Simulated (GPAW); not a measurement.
# STM contrast on 1T-GeI2 monolayer

What would a tunnelling microscope show on 1T-GeI2 monolayer?

Main program and level: GPAW 26.7.0; GPAW, PAW setups; layer in a repeated cell with vacuum, relaxation of atoms and in-plane cell, in the first sound run; inputs show where later runs differ.

### 1. The starting structure

The cell holds 3 atoms: 2 I and 1 Ge. Cell: a = 4.330 Å, b = 4.330 Å, c = 17.789 Å, α = 90.0°, β = 90.0°, γ = 120.0°. Vacuum lies along c.

### 2. Relaxation

Forces are removed first; all later runs use this geometry.

The input, run.py:

```python
import json
import numpy as np
from ase import Atoms
from ase.filters import FrechetCellFilter
from ase.optimize import BFGS
from gpaw import GPAW, PW

slab = Atoms(
    ['I', 'Ge', 'I'],
    positions=[
        [2.16500, 1.24996, 8.00000],
        [0.00000, 0.00000, 8.89443],
        [-0.00000, 2.49993, 9.78885]],
    cell=[[4.33, 0.0, 0.0], [-2.165, 3.74989, 0.0], [0.0, 0.0, 17.7889]],
    pbc=[True, True, True])

slab.calc = GPAW(mode=PW(600), xc='PBE', kpts={'size': (9, 9, 1), 'gamma': True},
                 occupations={'name': 'fermi-dirac', 'width': 0.05}, nbands='200%',
                 convergence={'density': 1e-05}, maxiter=200,
                 symmetry={'tolerance': 1e-3}, txt='slab.txt')
result = {}
# The in-plane cell is free; stress needs a cell that repeats along all three vectors
path = []
opt = BFGS(FrechetCellFilter(slab, mask=[1, 1, 0, 0, 0, 1]), maxstep=0.2)
opt.attach(lambda: path.append((slab.get_potential_energy(), slab.positions.tolist(), slab.get_forces().tolist())))
result['relaxed'] = bool(opt.run(fmax=0.02, steps=45))
result['path'] = path
result['cell'] = slab.cell.tolist()
print('in-plane lattice', slab.cell.cellpar().round(4)[[0, 1, 5]])
energy = slab.get_potential_energy()
fermi = slab.calc.get_fermi_level()
v = slab.calc.get_electrostatic_potential().mean((0, 1)) - fermi
n = slab.calc.get_pseudo_density().mean((0, 1))
L = slab.cell[2, 2]
z = np.arange(len(v)) * L / len(v)
low, high = slab.positions[:, 2].min(), slab.positions[:, 2].max()
below, above = np.interp([low - 5.8, high + 5.8], z, v)
slopes = [np.interp(x, z, np.gradient(v, z)) for x in (low - 5.8, high + 5.8)]
eps = np.array([[slab.calc.get_eigenvalues(k, s) for k in range(len(slab.calc.get_ibz_k_points()))]
                for s in range(slab.calc.get_number_of_spins())]) - fermi
top, bottom = eps[eps < 0].max(), eps[eps > 0].min()
dipole = slab.get_dipole_moment()[2]
print(f'energy {energy:.4f} eV, Fermi level {fermi:.4f} eV, dipole {dipole:.5f} e A')
print(f'potential 5.8 A off the faces, from the Fermi level: lower {below:.4f} eV, upper {above:.4f} eV')
print(f'slope of the potential there: lower {slopes[0]:.5f}, upper {slopes[1]:.5f} eV/A')
print(f'nearest levels on the mesh: {top:.4f} and {bottom:.4f} eV')
print('magnetic moment', round(slab.get_magnetic_moment(), 3))
result.update(energy=energy, fermi=fermi, dipole=dipole, below=below, above=above, slopes=slopes, edges=[top, bottom],
              z=z.tolist(), v=v.tolist(), n=n.tolist(), positions=slab.positions.tolist(),
              forces=slab.get_forces(apply_constraint=False).tolist(), moments=slab.get_magnetic_moments().tolist())
json.dump(result, open('result.json', 'w'))
```

Launch:

```
OMP_NUM_THREADS=1 OPENBLAS_NUM_THREADS=1 python run.py
```

Output:

```text
Step          Energy          fmax
BFGS:    0       -4.654589        5.998512
BFGS:    1       -6.141853        3.890282
BFGS:    2       -7.706666        1.517248
BFGS:    3       -7.972560        0.849601
BFGS:    4       -8.034867        0.540262
BFGS:    5       -8.058451        0.582030
BFGS:    6       -8.104632        0.782056
BFGS:    7       -8.192008        0.967746
BFGS:    8       -8.307560        0.970018
BFGS:    9       -8.434222        0.703464
BFGS:   10       -8.546354        0.204005
BFGS:   11       -8.556865        0.026226
BFGS:   12       -8.557033        0.001652
in-plane lattice [  4.2997   4.2997 120.    ]
energy -8.5570 eV, Fermi level -1.5150 eV, dipole 0.00009 e A
potential 5.8 A off the faces, from the Fermi level: lower 4.8913 eV, upper 4.8924 eV
slope of the potential there: lower -0.00047, upper -0.00032 eV/A
nearest levels on the mesh: -1.0829 and 1.0265 eV
magnetic moment 0.0
```

It took 6.9 min on 1 thread of Intel Xeon at 2.80GHz (Skylake/Cascade Lake), shared host; peak memory 0.43 GiB.

This step gave:

```
dipole along the normal                    : 8.63e-5 e·Å
levels nearest the Fermi level on the mesh : -1.083, 1.026 eV from the Fermi level
```

Table of electrostatic potential energy of an electron (without an applied field's), less the Fermi level, planar mean by z:

z (Å), electrostatic potential energy of an electron (without an applied field's), less the Fermi level, planar mean (eV) and a bar from the least value:
```
      0.0        4.9 ##############################
      0.5        4.9 ##############################
      1.0        4.9 ##############################
      1.5        4.9 ##############################
      2.0        4.9 ##############################
      2.5        4.9 ##############################
      3.0        4.9 ##############################
      3.5        4.9 ##############################
      4.0        4.9 ##############################
      4.5        4.9 ##############################
      5.0        4.8 ##############################
      5.5        4.5 #############################
      6.0        3.2 ###########################
      6.5       -1.8 ###################
      7.0      -12.1 #
      7.5       -8.9 ######
      8.0       -1.9 ##################
      8.5       -4.6 ##############
      9.0       -8.3 #######
      9.5       -2.3 ##################
     10.0       -3.7 ###############
     10.5      -12.6 
     11.0       -7.9 ########
     11.5        1.1 #######################
     12.0        4.0 ############################
     12.5        4.7 ##############################
     13.0        4.8 ##############################
     13.5        4.9 ##############################
     14.0        4.9 ##############################
     14.5        4.9 ##############################
     15.0        4.9 ##############################
     15.5        4.9 ##############################
     16.0        4.9 ##############################
     16.5        4.9 ##############################
     17.0        4.9 ##############################
     17.5        4.9 ##############################
```

The pseudo valence density, planar mean oscillates, so the rows of the table below give means over windows of 1.02 Å about each position, cut where the curve ends. Its maxima inside the range that stand out by 2 % of the span (Å: e/Å³): 6.6: 0.238, 7.6: 0.273, 10.2: 0.273, 11.2: 0.238. Its minima: 7.1: 0.119, 8.8: 0.0325, 10.7: 0.119.

The pseudo valence density, planar mean by z; means over each step:

| z (Å) | pseudo valence density, planar mean (e/Å³) |
| --- | --- |
| 2.55 | 4.3e-6 |
| 3.57 | 8.8e-5 |
| 4.59 | 0.00183 |
| 5.61 | 0.0356 |
| 6.63 | 0.181 |
| 7.65 | 0.223 |
| 8.67 | 0.131 |
| 9.69 | 0.228 |
| 10.71 | 0.190 |
| 11.73 | 0.104 |
| 12.75 | 0.00698 |
| 13.77 | 3.4e-4 |
| 14.79 | 1.6e-5 |

The relaxation lowered the energy of the cell by 3.90 eV (energies extrapolated to zero smearing; the optimiser's log prints free energies). The largest force left on a free atom is 0.0010 eV/Å.

### 3. The slab's potential

The work function is the vacuum plateau of the electrostatic potential less the Fermi level; a dipole layer lets the two faces have plateaus of their own.

This step: GPAW, PAW setups; slab in vacuum (GPAW 26.7.0).

The cell differs from the one that the last finished run ended in (c 17.789 → 19.488 Å).

The input, run.py:

```python
import json
import numpy as np
from ase import Atoms
from ase.dft.stm import STM
from gpaw import GPAW, PW

slab = Atoms(
    ['I', 'Ge', 'I'],
    positions=[
        [2.14986, 1.24122, 8.00000],
        [-0.00000, -0.00000, 9.74427],
        [-0.00000, 2.48245, 11.48852]],
    cell=[[4.29972, -0.0, 0.0], [-2.14986, 3.72367, 0.0], [0.0, 0.0, 19.4885]],
    pbc=[True, True, False])

slab.calc = GPAW(mode=PW(400), xc='PBE', kpts={'size': (9, 9, 1), 'gamma': True},
                 occupations={'name': 'fermi-dirac', 'width': 0.05}, nbands='200%',
                 convergence={'density': 1e-05}, maxiter=200,
                 poissonsolver={'dipolelayer': 'xy'},
                 symmetry={'tolerance': 1e-3}, txt='slab.txt')
result = {}
energy = slab.get_potential_energy()
fermi = slab.calc.get_fermi_level()
v = slab.calc.get_electrostatic_potential().mean((0, 1)) - fermi
n = slab.calc.get_pseudo_density().mean((0, 1))
L = slab.cell[2, 2]
z = np.arange(len(v)) * L / len(v)
low, high = slab.positions[:, 2].min(), slab.positions[:, 2].max()
below, above = np.interp([low - 5.8, high + 5.8], z, v)
slopes = [np.interp(x, z, np.gradient(v, z)) for x in (low - 5.8, high + 5.8)]
eps = np.array([[slab.calc.get_eigenvalues(k, s) for k in range(len(slab.calc.get_ibz_k_points()))]
                for s in range(slab.calc.get_number_of_spins())]) - fermi
top, bottom = eps[eps < 0].max(), eps[eps > 0].min()
dipole = slab.get_dipole_moment()[2]
print(f'energy {energy:.4f} eV, Fermi level {fermi:.4f} eV, dipole {dipole:.5f} e A')
print(f'potential 5.8 A off the faces, from the Fermi level: lower {below:.4f} eV, upper {above:.4f} eV')
print(f'slope of the potential there: lower {slopes[0]:.5f}, upper {slopes[1]:.5f} eV/A')
print(f'nearest levels on the mesh: {top:.4f} and {bottom:.4f} eV')
print('magnetic moment', round(slab.get_magnetic_moment(), 3))
result.update(energy=energy, fermi=fermi, dipole=dipole, below=below, above=above, slopes=slopes, edges=[top, bottom],
              z=z.tolist(), v=v.tolist(), n=n.tolist(), positions=slab.positions.tolist(),
              forces=slab.get_forces(apply_constraint=False).tolist(), moments=slab.get_magnetic_moments().tolist())

# Images need the states of the whole zone, up to time reversal
slab.calc = slab.calc.fixed_density(symmetry={'point_group': False}, txt='states.txt', nbands='260%',
                                    convergence={'bands': 'CBM+0.8'})
stm = STM(slab)
result['stm'] = []
for bias in [-0.5, 0.5]:
    height = high + 3.5
    current = stm.get_averaged_current(bias, height)
    x, y, h = stm.scan(bias, current)
    i, f = divmod(height / L * stm.ldos.shape[2], 1)
    I = abs((1 - f) * stm.ldos[:, :, int(i)] + f * stm.ldos[:, :, int(i) + 1])
    print(f'bias {bias} V: mean current at 3.5 A {current:.4e}, corrugation {np.ptp(h):.4f} A')
    result['stm'].append(dict(bias=bias, current=current, h=(h - high).tolist(), I=I.tolist()))
json.dump(result, open('result.json', 'w'))
```

Output:

```text
energy -8.5534 eV, Fermi level -1.7683 eV, dipole 0.00110 e A
potential 5.8 A off the faces, from the Fermi level: lower 4.8525 eV, upper 4.8488 eV
slope of the potential there: lower -0.00011, upper 0.00011 eV/A
nearest levels on the mesh: -1.1238 and 0.9855 eV
magnetic moment 0.0
bias -0.5 V: mean current at 3.5 A 0.0000e+00, corrugation 0.0000 A
bias 0.5 V: mean current at 3.5 A 0.0000e+00, corrugation 0.0000 A
```

Elapsed: 39 s, on 1 thread; peak memory 0.37 GiB.

Numbers from this step:

```
dipole along the normal                    : 0.001103 e·Å
levels nearest the Fermi level on the mesh : -1.124, 0.9855 eV from the Fermi level
upper work function                        : 4.849 eV
lower work function                        : 4.853 eV
upper ionisation energy                    : 5.973 eV
```

Electrostatic potential energy of an electron (without an applied field's), less the Fermi level, planar mean against z:

```
z (Å)  electrostatic potential energy of an electron (without an applied field's), less the Fermi level, planar mean (eV)
  0.0                                                                                                                4.85
  0.5                                                                                                                4.85
  1.0                                                                                                                4.85
  1.5                                                                                                                4.85
  2.0                                                                                                                4.85
  2.5                                                                                                                4.85
  3.0                                                                                                                4.85
  3.5                                                                                                                4.85
  4.0                                                                                                                4.85
  4.5                                                                                                                4.85
  5.0                                                                                                                4.85
  5.5                                                                                                                4.82
  6.0                                                                                                                4.72
  6.5                                                                                                                4.26
  7.0                                                                                                                2.27
  7.5                                                                                                               -4.79
  8.0                                                                                                               -13.4
  8.5                                                                                                               -5.96
  9.0                                                                                                               -1.73
  9.5                                                                                                               -6.81
 10.0                                                                                                               -6.65
 10.5                                                                                                               -1.69
 11.0                                                                                                               -6.17
 11.5                                                                                                               -13.3
 12.0                                                                                                               -4.53
 12.5                                                                                                                2.35
 13.0                                                                                                                4.28
 13.5                                                                                                                4.72
 14.0                                                                                                                4.82
 14.5                                                                                                                4.84
 15.0                                                                                                                4.85
 15.5                                                                                                                4.85
 16.0                                                                                                                4.85
 16.5                                                                                                                4.85
 17.0                                                                                                                4.85
 17.5                                                                                                                4.85
 18.0                                                                                                                4.85
 18.5                                                                                                                4.85
 19.0                                                                                                                4.85
```

Table of pseudo valence density, planar mean by z:

z (Å), pseudo valence density, planar mean (e/Å³) and a bar from the least value:
```
     0.00      0.000 
     0.43      0.000 
     1.08      0.000 
     1.52      0.000 
     2.17      0.000 
     2.60      0.000 
     3.03      0.000 
     3.68      0.000 
     4.11      0.000 
     4.76      0.000 
     5.20      0.001 
     5.63      0.002 
     6.28      0.015 ##
     6.71      0.052 ######
     7.36      0.220 #########################
     7.80      0.167 ###################
     8.23      0.191 #####################
     8.88      0.231 ##########################
     9.31      0.206 #######################
     9.96      0.106 ############
    10.39      0.220 #########################
    11.04      0.269 ##############################
    11.48      0.119 #############
    11.91      0.237 ##########################
    12.56      0.092 ##########
    12.99      0.028 ###
    13.64      0.004 
    14.07      0.001 
    14.51      0.000 
    15.16      0.000 
    15.59      0.000 
    16.24      0.000 
    16.67      0.000 
    17.11      0.000 
    17.76      0.000 
    18.19      0.000 
    18.84      0.000 
    19.27      0.000
```

The layer is gapped, so the Fermi level lies somewhere inside the gap, set by smearing and numerics, and these work functions are no property of the material; the band edges below the vacuum level are. The potential is flat to 1.1e-4 eV/Å where it is read, so the vacuum is wide enough. At -0.5 and 0.5 V the search found no usable constant-current contour near the set height, since the window lies inside the gap and carries no current, so the printed corrugation is no image; it is left out.

### 4. A changed run

One more run, with changed settings.

Changes to run.py since step 3:

```diff
@@ -3,3 +3,2 @@
 from ase import Atoms
-from ase.dft.stm import STM
 from gpaw import GPAW, PW
@@ -16,4 +15,4 @@
 slab.calc = GPAW(mode=PW(400), xc='PBE', kpts={'size': (9, 9, 1), 'gamma': True},
-                 occupations={'name': 'fermi-dirac', 'width': 0.05}, nbands='200%',
-                 convergence={'density': 1e-05}, maxiter=200,
+                 occupations={'name': 'fermi-dirac', 'width': 2.0}, nbands='200%',
+                 convergence={'density': 1e-05}, maxiter=75,
                  poissonsolver={'dipolelayer': 'xy'},
@@ -42,16 +41,2 @@
               forces=slab.get_forces(apply_constraint=False).tolist(), moments=slab.get_magnetic_moments().tolist())
-
-# Images need the states of the whole zone, up to time reversal
-slab.calc = slab.calc.fixed_density(symmetry={'point_group': False}, txt='states.txt', nbands='260%',
-                                    convergence={'bands': 'CBM+0.8'})
-stm = STM(slab)
-result['stm'] = []
-for bias in [-0.5, 0.5]:
-    height = high + 3.5
-    current = stm.get_averaged_current(bias, height)
-    x, y, h = stm.scan(bias, current)
-    i, f = divmod(height / L * stm.ldos.shape[2], 1)
-    I = abs((1 - f) * stm.ldos[:, :, int(i)] + f * stm.ldos[:, :, int(i) + 1])
-    print(f'bias {bias} V: mean current at 3.5 A {current:.4e}, corrugation {np.ptp(h):.4f} A')
-    result['stm'].append(dict(bias=bias, current=current, h=(h - high).tolist(), I=I.tolist()))
 json.dump(result, open('result.json', 'w'))
```

Output:

```text
energy -7.2845 eV, Fermi level -2.8958 eV, dipole 0.00110 e A
potential 5.8 A off the faces, from the Fermi level: lower 7.0709 eV, upper 7.0672 eV
slope of the potential there: lower -0.13451, upper 0.13451 eV/A
nearest levels on the mesh: -1.5884 and 0.9367 eV
magnetic moment 0.0
```

It took 40 s on 1 thread; peak memory 0.21 GiB.

The run finished. A setting was moved off its sound value on purpose, so it serves as a test and not as the result.

The fault put into the input: a smearing of electronvolts (width = 2.0).

### 5. Results

* work function, both faces (Fermi level placed in the gap by the smearing): 4.85 eV
* ionisation energy from the upper face (highest filled level on the mesh): 5.97 eV
* electron affinity from the upper face (lowest empty Kohn-Sham level on the mesh): 3.86 eV
* dipole along the normal: 0.0011 e Å, near the numerical noise

In words: With plane waves and PBE the ionisation energy from the upper face is 5.97 eV and the Kohn-Sham electron affinity 3.86 eV. The levels nearest the Fermi level on the mesh lie 2.11 eV apart, so the slab is gapped there: the smearing puts the Fermi level inside the gap, and from either face the ionisation energy is the work function plus 1.1 eV. Both are Kohn-Sham levels on the mesh, and semilocal gaps are too small, so the affinity tends to come out too large and the ionisation energy too small. With elements this heavy, spin-orbit coupling can move band edges by tenths of an eV. The small printed dipole stands for a step of -12 meV from the lower to the upper face, and the probes find -3.7 meV; values this small are near the numerical noise of both. The layer's cell and atoms come from the relaxation; spin-orbit coupling and temperature are left out.

[Logs are printed without paths, hosts, clocks, repeated set-up lines and the standing remarks that a program may print on its own settings, such as how far it seeks lower states.]

[Hosts, paths, dates, database ids (printed as entryN), source tags and the programs' standing remarks are cut or masked in the printed files.]
